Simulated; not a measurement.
# A ladder of settings on twisted graphene monolayer on bilayer, 21.79° (42 atoms)

One fixed geometry of twisted graphene monolayer on bilayer, 21.79° (42 atoms) is solved on a ladder of settings.

Main program and level: unnamed code; Kohn-Sham DFT, PBE+D4, PAW (set soft_2), plane waves.

## Step 1: The starting structure

The cell holds 42 atoms: 42 C. Its edges and angles: a = 6.508 Å, b = 6.509 Å, c = 20.690 Å, α = 90.0°, β = 90.0°, γ = 120.0°. It derives from C (graphene). Graphene (a = 2.46 Å) under graphene (a = 2.46 Å), monolayer on bilayer, commensurate cell of 7 unit cells a layer, twist 21.79 deg; facing planes 3.32, 3.37 Å apart as built; 14 Å of vacuum; minimised with a classical potential. Regions: layer 1, 14 atoms (14 C); layer 2, 14 atoms (14 C); layer 3, 14 atoms (14 C). Vacuum lies along c.

What the set-up can't give: The cell is under 6 Å thick along two periodic directions, so every atom has periodic images of itself close by, which move with it. Beside vacuum, support functions can miss their usual error bounds without a warning.

## Step 2: Plane-wave single point

The first run fixes the reference, at a cutoff of 420 eV.

The input, input.yaml:

```yaml
crystal:
  lattice:
    - [6.5085, 0.0, 0.0]
    - [-3.25425, 5.63653, 0.0]
    - [0.0, 0.0, 20.69]
  atoms:
    - { symbol: C, position: [0.19048, 0.2381, 0.3364] }
    - { symbol: C, position: [0.2381, 0.04762, 0.33636] }
    - { symbol: C, position: [0.33333, 0.66667, 0.3364] }
    - { symbol: C, position: [0.38095, 0.47619, 0.33636] }
    - { symbol: C, position: [0.47619, 0.09524, 0.3364] }
    - { symbol: C, position: [0.52381, 0.90476, 0.33636] }
    - { symbol: C, position: [0.61905, 0.52381, 0.3364] }
    - { symbol: C, position: [0.66667, 0.33333, 0.33636] }
    - { symbol: C, position: [0.7619, 0.95238, 0.3364] }
    - { symbol: C, position: [0.80952, 0.7619, 0.33636] }
    - { symbol: C, position: [0.90476, 0.38095, 0.3364] }
    - { symbol: C, position: [0.95238, 0.19048, 0.33636] }
    - { symbol: C, position: [0.04762, 0.80952, 0.3364] }
    - { symbol: C, position: [0.09524, 0.61905, 0.33636] }
    - { symbol: C, position: [0.38095, 0.47619, 0.49949] }
    - { symbol: C, position: [0.42857, 0.28571, 0.49942] }
    - { symbol: C, position: [0.52382, 0.90477, 0.49949] }
    - { symbol: C, position: [0.57143, 0.71429, 0.49944] }
    - { symbol: C, position: [0.66667, 0.33334, 0.49944] }
    - { symbol: C, position: [0.7143, 0.14287, 0.49942] }
    - { symbol: C, position: [0.80952, 0.76191, 0.49948] }
    - { symbol: C, position: [0.85714, 0.57143, 0.49942] }
    - { symbol: C, position: [0.95239, 0.19048, 0.49948] }
    - { symbol: C, position: [0.0, 0.0, 0.49947] }
    - { symbol: C, position: [0.09524, 0.61906, 0.49949] }
    - { symbol: C, position: [0.14286, 0.42858, 0.49944] }
    - { symbol: C, position: [0.2381, 0.04762, 0.49948] }
    - { symbol: C, position: [0.28572, 0.85715, 0.49944] }
    - { symbol: C, position: [0.38095, 0.90476, 0.66295] }
    - { symbol: C, position: [0.33333, 0.66667, 0.66291] }
    - { symbol: C, position: [0.2381, 0.19048, 0.66294] }
    - { symbol: C, position: [0.19047, 0.95238, 0.66295] }
    - { symbol: C, position: [0.52381, 0.61905, 0.66295] }
    - { symbol: C, position: [0.4762, 0.38096, 0.66297] }
    - { symbol: C, position: [0.80952, 0.04761, 0.66294] }
    - { symbol: C, position: [0.76191, 0.80953, 0.66295] }
    - { symbol: C, position: [0.66667, 0.33333, 0.66299] }
    - { symbol: C, position: [0.61904, 0.09524, 0.66297] }
    - { symbol: C, position: [0.95239, 0.7619, 0.66294] }
    - { symbol: C, position: [0.90476, 0.5238, 0.66297] }
    - { symbol: C, position: [0.09524, 0.47619, 0.66295] }
    - { symbol: C, position: [0.04762, 0.23809, 0.66295] }
kpoints:
  mp_grid: { grid: [3, 3, 1] }
hamiltonian:
  xc: pbe
  dispersion: d4
scf:
  occupations: { method: fermi_dirac, width: 0.025 }
output:
  forces: true
  populations: intrinsic
  dos:
    method: { smearing: { sigma: 0.1 } }
    de: 0.1
    projected:
      site_lists:
        C: [C]
        layer_1: [0, 1, 2, 3, 4, 5, 6, 7, 8, 9, 10, 11, 12, 13]
        layer_2: [14, 15, 16, 17, 18, 19, 20, 21, 22, 23, 24, 25, 26, 27]
        layer_3: [28, 29, 30, 31, 32, 33, 34, 35, 36, 37, 38, 39, 40, 41]
  eigenvalues: true
  write_density: true
  write_potential: true
  volumetric_format: npy
  elf: true
```

On the command line:

```sh
$ dft run input.yaml --threads 4 --pin off --max-ram 8192MiB --backend cpu --events-out ev --progress --plain --runs-dir out
```

Numbers of over 12 decimals in the logs are rounded to 6 here.

Output:

```text
Warning: the atoms were moved onto the symmetric positions of the space group found under crystal.symmetry.tolerance 1.0e-5 (fractional; no operation is sought that the atoms, as they stand in a round, miss by more than twice it, and no atom is moved by as much as it), and the run uses the moved positions. [...]
Engine: dft, x86_64-unknown-linux-gnu
Pseudopotentials: kind: paw
Pseudopotential: C, paw, valence charge 4, recommended cutoff 420 eV (normal), C.paw
Functional definition: PBE
  parameter kappa = 0.804
  parameter beta = 0.066725
  exchange = pbe_x(kappa = kappa, mu = beta*pi^2/3)
  correlation = pbe_c(beta = beta)
Crystal: 42 atoms, lattice volume = 759.020 Å³
Basis set: ecut = 420 eV, 14793 PW (Γ), exchange–correlation on 90×90×288 points (8 copies of the dense FFT grid, shifted against one another)
Bands: 126, of which v1, the nominal top of the filled ones, is band 84 counted from 1 (83 counted from 0)
Symmetry: 3 space group operations
Space group: P3 (ITA 143), of the structure as read, at distance tolerance 9.1e-5 Å
k-points: 3 of 9 (time reversal used)
Non-local potential: C, projectors of the file, l = 0: 2, l = 1: 2, l = 2: 1
PAW form: soft (Blöchl's): semilocal exchange-correlation on the pseudo side does not see the compensation charge
PAW one-centre angular grid: C, 110 points (default); XC on 64 Gauss nodes
Initial density: superposition of atomic densities (neutral atoms: chi_scale 0, normalization atom), corrected by the library's trained network
Initial wavefunctions: pseudopotential atomic-orbital guess
Functional: x = pbe(κ = 0.804, μ = 0.219515), c = pbe(β = 0.066725)
SCF iter   1: F=—  HF=-10545.136147 eV  |F-HF|=—  |Δ(HF+E_count)|=         —  Δρ=2.63e-3  dr2=1.13e-1  ethr=1.77e-3  ⟨swp⟩=12.0  Hψ=2583  notcnv=0  defer=59
preconditioner: auto → LDOS  [metal: Δε(μ)=0.043 eV  Ē_g=14.993 eV  σ=0.025 eV  W_gap=0.38  n_scr=108 (ndim 8)  ℏωp=17.5 eV  f_vac=0.504  D(μ)=15.59/eV (n_scr^D=78)  β→1.0]
SCF iter   2: F=—  HF=-10545.135459 eV  |F-HF|=—  |Δ(HF+E_count)|=   6.88e-4  Δρ=7.36e-4  dr2=1.24e-2  ethr=6.75e-5  ⟨swp⟩=3.0  Hψ=603  notcnv=0  defer=97
SCF iter   3: F=—  HF=-10545.137844 eV  |F-HF|=—  |Δ(HF+E_count)|=   2.38e-3  Δρ=5.02e-4  dr2=5.09e-3  ethr=7.41e-6  ⟨swp⟩=2.3  Hψ=480  notcnv=0  defer=97
SCF iter   4: F=—  HF=-10545.137556 eV  |F-HF|=—  |Δ(HF+E_count)|=   2.88e-4  Δρ=1.45e-4  dr2=2.75e-4  ethr=3.03e-6  ⟨swp⟩=2.3  Hψ=474  notcnv=0  defer=97
SCF iter   5: F=—  HF=-10545.137579 eV  |F-HF|=—  |Δ(HF+E_count)|=   2.24e-5  Δρ=6.27e-5  dr2=1.06e-4  ethr=1.63e-7  ⟨swp⟩=2.0  Hψ=471  notcnv=0  defer=97
SCF iter   6: F=—  HF=-10545.137663 eV  |F-HF|=—  |Δ(HF+E_count)|=   8.46e-5  Δρ=3.21e-5  dr2=2.37e-5  ethr=6.34e-8  ⟨swp⟩=2.3  Hψ=506  notcnv=0  defer=97
SCF iter   7: F=—  HF=-10545.137448 eV  |F-HF|=—  |Δ(HF+E_count)|=   2.15e-4  Δρ=1.82e-5  dr2=5.38e-6  ethr=1.41e-8  ⟨swp⟩=2.0  Hψ=420  notcnv=0  defer=97
SCF iter   8: F=—  HF=-10545.137450 eV  |F-HF|=—  |Δ(HF+E_count)|=   1.68e-6  Δρ=7.92e-6  dr2=1.05e-6  ethr=3.20e-9  ⟨swp⟩=2.0  Hψ=406  notcnv=0  defer=97
SCF iter   9: F=—  HF=-10545.137451 eV  |F-HF|=—  |Δ(HF+E_count)|=   7.74e-7  Δρ=4.33e-6  dr2=2.97e-7  ethr=6.23e-10  ⟨swp⟩=2.3  Hψ=399  notcnv=0  defer=97
SCF iter  10: F=-10545.137451 eV  HF=-10545.137451 eV  |F-HF|=1.60e-7  |Δ(HF+E_count)|=   3.67e-7  Δρ=1.81e-6  dr2=4.31e-8  ethr=5.95e-11  ⟨swp⟩=29.0  Hψ=4098  notcnv=0
SCF 1 converged in 10 iterations: F = -10545.137451 eV  dr2 = 4.31e-8
  greatest PAW one-centre occupation: 0.674 electrons in one spin orbital (limit 2), on the C atom at site 26 (counted from 0), in its partial waves of l = 0
WARN: The output density's exchange-correlation potential varies sharply where the density is thin. Do not read a vacuum level from v_tot or v_xc, or from such a field of the output density. On a cell that repeats whose density bears no net charge and no dipole along the vacuum's axis use v_es (v_loc + v_h of the components); [...]
SCF converged after 10 iterations
Free energy (F): -10545.137451 eV
Harris-Foulkes:  -10545.137451 eV  (|F-HF|=1.60e-7)
Internal energy: -10545.106665 eV  (E = F + TS)
E sigma→0 (E₀):  -10545.122058 eV
Entropy (-TS):   -0.030787 eV (-0.733 meV/atom)
Fermi energy:    1.227848 eV
--- Per-component energies (eV) ---
  E_band       = -1329.661541
  E_kinetic    = 3826.440149
  E_local      = -74681.243049  (includes V_loc(G=0)·N_el)
  E_nonlocal   = 1148.701710
  E_hartree    = 35580.973961
  E_xc         = -2018.117417
  E_vxc        = -2498.768976  (∫ρ·V_xc dr)
  E_paw        = -4173.254136  (= ΣΔE_a)
  E_vpaw       = -286.730089  (= ΣTr[D̂ρ^β])
  E_aug_tail   = 0.000319  (compensation charges beyond the density's cutoff)
  E_ewald      = 29777.763475
  E_disp       = -6.371677  (pairwise vdW)
  E_smearing   = -0.030787  (= −TS)
  E_closure    = 0.000000  (closes the sum)
  Σ components = -10545.137451   (vs F -10545.137451, Δ=0.00e0)
--- Forces (eV/Å), atoms counted from 1 ---
  atom   1  C     -0.00096661    -0.00079976    -0.01952974
  atom   2  C     -0.00128428    -0.00075709     0.05573999
  atom   3  C      0.00000000     0.00000000    -0.01910693
  atom   4  C      0.00165064     0.00015626     0.05491598
  atom   5  C      0.00131467    -0.00087888    -0.01975945
  atom   6  C     -0.00096064     0.00135136     0.05491598
  atom   7  C     -0.00141847    -0.00069910    -0.01975945
  atom   8  C     -0.00000000    -0.00000000     0.05615543
  atom   9  C      0.00117592    -0.00043723    -0.01952974
  atom  10  C     -0.00001352     0.00149076     0.05573999
  atom  11  C      0.00010380     0.00157798    -0.01975945
  atom  12  C      0.00129779    -0.00073367     0.05573999
  atom  13  C     -0.00020931     0.00123699    -0.01952974
  atom  14  C     -0.00068999    -0.00150762     0.05491598
[...]
atom  41  C     -0.00819431     0.00340411     0.00292422
  atom  42  C      0.02032322    -0.00273246     0.00062281
  max |Σ_I F_I| component: 3.33e-5 eV/Å
--- Band table (eV) ---
  k-point 0: bands = ["-18.4195", "-18.3306", "-18.2166", "-15.0875", [... 110 levels ...], "9.4707", "9.4707", "9.4728", "9.4760", "9.4760", "9.6153", "9.6153", "9.6360", "9.6360", "9.6573", "9.6573", "9.7518"]
  k-point 1: bands = ["-18.0414", "-17.9547", "-17.8431", "-16.9170", [... 110 levels ...], "8.8758", "8.9368", "8.9731", "9.0138", "9.0308", "9.0682", "9.0907", "9.4617", "9.4765", "9.5048", "9.7864", "9.8205"]
  k-point 2: bands = ["-17.2904", "-17.2904", "-17.2890", "-17.2082", [... 110 levels ...], "9.3818", "9.3848", "9.3988", "9.4833", "9.4850", "9.4856", "9.5872", "9.6027", "9.6044", "9.6617", "9.6710", "9.6896"]
--- intrinsic populations: 42 sites ---
  site symbol       q [e]
     0      C      4.0004
     1      C      3.9984
     2      C      4.0004
[...]
41      C      3.9992
  spilling = 0.000000 (of n_electrons = 168.000000)
```

The job ended after 6.7 s (4 threads of Intel Xeon 6975P-C (Granite Rapids), shared host; peak memory 1.5 GiB; 25 s of CPU time).

The program notes that positions were snapped to a detected symmetry and the exchange-correlation potential is rough where the density is thin.

Numbers from this run:

| Item | Value |
| --- | --- |
| free energy | -10545.1375 eV |
| free energy per atom | -251.0747 eV/atom |
| SCF cycles | 10 |
| r.m.s. force component | 0.02167 eV/Å |
| longest force | 0.0685 eV/Å |
| Fermi energy | 1.228 eV |
| levels partly filled by over 2 per cent | 4 |
| potential in mid-vacuum, over the Fermi level | 4.266 eV |
| potential 4.5 Å over the upper face | 4.271 eV |
| potential 4.5 Å under the lower face | 4.261 eV |

The r.m.s. force component of 0.022 eV/Å sets the scale for the differences below.

## Step 3: Own harder PAW set (820 eV)

The potentials are swapped, which tests an error that a higher cutoff doesn't remove. Both sets freeze the same number of core electrons. Besides, the cutoff goes from 420 to 820 eV.

This step: Kohn-Sham DFT, PBE+D4, PAW (dft set), plane waves.

input.yaml, the sections that differ from step 2:

```yaml
hamiltonian:
  xc: pbe
  dispersion: d4
  pseudopotentials: { kind: paw, source: dft }
output:
  forces: true
  populations: true
  dos:
    method: { smearing: { sigma: 0.15 } }
    de: 0.1
    projected:
      site_lists:
        C: [C]
        layer_1: [0, 1, 2, 3, 4, 5, 6, 7, 8, 9, 10, 11, 12, 13]
        layer_2: [14, 15, 16, 17, 18, 19, 20, 21, 22, 23, 24, 25, 26, 27]
        layer_3: [28, 29, 30, 31, 32, 33, 34, 35, 36, 37, 38, 39, 40, 41]
  eigenvalues: true
# crystal, kpoints, scf: as in step 2
```

Output:

```text
[...]
Crystal: 42 atoms, lattice volume = 759.020 Å³
Basis set: ecut = 820 eV, 40441 PW (Γ), exchange–correlation on 128×128×400 points (8 copies of the dense FFT grid, shifted against one another)
Bands: 126, of which v1, the nominal top of the filled ones, is band 84 counted from 1 (83 counted from 0)
Symmetry: 3 space group operations
[...]
k-points: 3 of 9 (time reversal used)
[...]
SCF iter   1: F=—  HF=-10570.661320 eV  |F-HF|=—  |Δ(HF+E_count)|=         —  Δρ=9.23e-2  dr2=5.67e1  ethr=3.10e-3  ⟨swp⟩=11.0  Hψ=2677  notcnv=0  defer=50
[...]
SCF iter  14: F=—  HF=-10545.224673 eV  |F-HF|=—  |Δ(HF+E_count)|=   1.94e-8  Δρ=3.05e-6  dr2=1.33e-7  ethr=2.86e-10  ⟨swp⟩=2.3  Hψ=501  notcnv=0  defer=97
SCF iter  15: F=-10545.224673 eV  HF=-10545.224673 eV  |F-HF|=1.24e-8  |Δ(HF+E_count)|=   5.30e-9  Δρ=1.73e-6  dr2=3.49e-8  ethr=5.95e-11  ⟨swp⟩=81.3  Hψ=5029  notcnv=0
SCF 1 converged in 15 iterations: F = -10545.224673 eV  dr2 = 3.49e-8
[...]
SCF converged after 15 iterations
Free energy (F): -10545.224673 eV
[...]
Internal energy: -10545.193886 eV  (E = F + TS)
E sigma→0 (E₀):  -10545.209279 eV
Entropy (-TS):   -0.030787 eV (-0.733 meV/atom)
Fermi energy:    1.243564 eV
[...]
Σ components = -10545.224673   (vs F -10545.224673, Δ=0.00e0)
--- Forces (eV/Å), atoms counted from 1 ---
  atom   1  C     -0.00097670    -0.00082741    -0.01953062
  atom   2  C     -0.00128214    -0.00076610     0.05553822
  atom   3  C     -0.00000000     0.00000000    -0.01911106
  atom   4  C      0.00165912     0.00016707     0.05470621
[...]
atom  42  C      0.02038606    -0.00281301     0.00091955
  max |Σ_I F_I| component: 3.05e-4 eV/Å
--- Band table (eV) ---
[...]
--- Löwdin populations: 42 sites ---
  site symbol       q [e]
     0      C      3.9621
     1      C      3.9600
     2      C      3.9621
[...]
41      C      3.9608
  spilling = 0.009245 (of n_electrons = 168.000000)
```

The job ended after 22 s (4 threads; peak memory 3.4 GiB; 85 s of CPU time).

Keys that differ from the reference: hamiltonian.pseudopotentials.kind = "paw" and hamiltonian.pseudopotentials.source = "dft".

Forces differ from the reference by 0.12 meV/Å r.m.s. It took 22 s and 15 cycles; the reference's time can't be set against it, since the two runs asked for unlike analyses.

## Step 4: Functional BLYP+D4

BLYP pairs Becke exchange with LYP correlation, a common choice for molecules and liquids; it tends to underbind solids. Besides, the parameters of the dispersion term change with the functional.

This step: Kohn-Sham DFT, BLYP+D4, PAW (set soft_2), plane waves.

Changes to input.yaml since step 3:

```diff
@@ -10,5 +10,4 @@
 hamiltonian:
-  xc: pbe
+  xc: blyp
   dispersion: d4
-  pseudopotentials: { kind: paw, source: dft }
 scf:
```

Output:

```text
[...]
Crystal: 42 atoms, lattice volume = 759.020 Å³
Basis set: ecut = 420 eV, 14793 PW (Γ), exchange–correlation on 90×90×288 points (8 copies of the dense FFT grid, shifted against one another)
Bands: 126, of which v1, the nominal top of the filled ones, is band 84 counted from 1 (83 counted from 0)
Symmetry: 3 space group operations
[...]
k-points: 3 of 9 (time reversal used)
[...]
SCF iter   1: F=—  HF=-10586.769578 eV  |F-HF|=—  |Δ(HF+E_count)|=         —  Δρ=9.29e-3  dr2=5.04e-1  ethr=1.77e-3  ⟨swp⟩=11.3  Hψ=2499  notcnv=0  defer=64
[...]
SCF iter  10: F=—  HF=-10586.572095 eV  |F-HF|=—  |Δ(HF+E_count)|=   3.17e-7  Δρ=5.52e-6  dr2=5.86e-7  ethr=5.30e-10  ⟨swp⟩=2.0  Hψ=459  notcnv=0  defer=97
SCF iter  11: F=-10586.572096 eV  HF=-10586.572095 eV  |F-HF|=3.87e-7  |Δ(HF+E_count)|=   5.29e-8  Δρ=2.16e-6  dr2=6.62e-8  ethr=5.95e-11  ⟨swp⟩=26.7  Hψ=3044  notcnv=0
SCF 1 converged in 11 iterations: F = -10586.572096 eV  dr2 = 6.62e-8
[...]
SCF converged after 11 iterations
Free energy (F): -10586.572096 eV
[...]
Internal energy: -10586.541319 eV  (E = F + TS)
E sigma→0 (E₀):  -10586.556707 eV
Entropy (-TS):   -0.030777 eV (-0.733 meV/atom)
Fermi energy:    1.570012 eV
[...]
Σ components = -10586.572096   (vs F -10586.572096, Δ=0.00e0)
--- Forces (eV/Å), atoms counted from 1 ---
  atom   1  C     -0.00097310    -0.00080617     0.00510150
  atom   2  C     -0.00123237    -0.00074267     0.08747101
  atom   3  C      0.00000000     0.00000000     0.00552739
  atom   4  C      0.00161795     0.00014861     0.08665595
[...]
atom  42  C      0.01962183    -0.00296729    -0.02900814
  max |Σ_I F_I| component: 3.01e-4 eV/Å
--- Band table (eV) ---
[...]
--- Löwdin populations: 42 sites ---
  site symbol       q [e]
     0      C      3.9594
     1      C      3.9577
     2      C      3.9594
[...]
41      C      3.9584
  spilling = 0.009869 (of n_electrons = 168.000000)
```

It took 6.9 s on 4 threads; peak memory 1.5 GiB.

Forces differ from the reference by 14 meV/Å r.m.s.

## Step 5: Cutoff 500 eV

The basis is enlarged, to see how much basis error the reference still holds. It goes from 420 to 500 eV.

This step: Kohn-Sham DFT, PBE+D4, PAW (set soft_2), plane waves.

Changes to input.yaml since step 4:

```diff
@@ -10,3 +10,3 @@
 hamiltonian:
-  xc: blyp
+  xc: pbe
   dispersion: d4
@@ -27 +27,3 @@
   eigenvalues: true
+basis:
+  ecutwfc: "500 eV"
```

Output:

```text
[...]
Crystal: 42 atoms, lattice volume = 759.020 Å³
Basis set: ecut = 500 eV, 19233 PW (Γ), exchange–correlation on 96×96×320 points (8 copies of the dense FFT grid, shifted against one another)
Bands: 126, of which v1, the nominal top of the filled ones, is band 84 counted from 1 (83 counted from 0)
Symmetry: 3 space group operations
[...]
k-points: 3 of 9 (time reversal used)
[...]
SCF iter   1: F=—  HF=-10545.254176 eV  |F-HF|=—  |Δ(HF+E_count)|=         —  Δρ=2.72e-3  dr2=1.17e-1  ethr=1.77e-3  ⟨swp⟩=13.0  Hψ=2595  notcnv=0  defer=56
[...]
SCF iter   9: F=—  HF=-10545.250711 eV  |F-HF|=—  |Δ(HF+E_count)|=   6.84e-7  Δρ=4.64e-6  dr2=3.61e-7  ethr=5.92e-10  ⟨swp⟩=2.0  Hψ=326  notcnv=0  defer=97
SCF iter  10: F=-10545.250712 eV  HF=-10545.250712 eV  |F-HF|=3.52e-8  |Δ(HF+E_count)|=   1.44e-7  Δρ=2.70e-6  dr2=7.61e-8  ethr=5.95e-11  ⟨swp⟩=23.7  Hψ=3116  notcnv=0
SCF 1 converged in 10 iterations: F = -10545.250712 eV  dr2 = 7.61e-8
[...]
SCF converged after 10 iterations
Free energy (F): -10545.250712 eV
[...]
Internal energy: -10545.219925 eV  (E = F + TS)
E sigma→0 (E₀):  -10545.235318 eV
Entropy (-TS):   -0.030787 eV (-0.733 meV/atom)
Fermi energy:    1.227865 eV
[...]
Σ components = -10545.250712   (vs F -10545.250712, Δ=0.00e0)
--- Forces (eV/Å), atoms counted from 1 ---
  atom   1  C     -0.00097166    -0.00081252    -0.01951843
  atom   2  C     -0.00128785    -0.00076094     0.05558858
  atom   3  C      0.00000000     0.00000000    -0.01909761
  atom   4  C      0.00165214     0.00016098     0.05475567
[...]
atom  42  C      0.02032300    -0.00277189     0.00086080
  max |Σ_I F_I| component: 5.41e-5 eV/Å
--- Band table (eV) ---
[...]
--- Löwdin populations: 42 sites ---
  site symbol       q [e]
     0      C      3.9615
     1      C      3.9595
     2      C      3.9615
[...]
41      C      3.9603
  spilling = 0.009385 (of n_electrons = 168.000000)
```

It took 8.6 s on 4 threads; peak memory 1.8 GiB; 33 s of CPU time.

Forces differ from the reference by 0.098 meV/Å r.m.s.; the energy by -2.7 meV/atom.

(Continued in part 2 of 3.)

[Logs are printed without paths, hosts, clocks, repeated set-up lines and the standing remarks that a program may print on its own settings, such as how far it seeks lower states.]

[Hosts, paths, dates, database ids (printed as entryN), source tags and the programs' standing remarks are cut or masked in the printed files.]
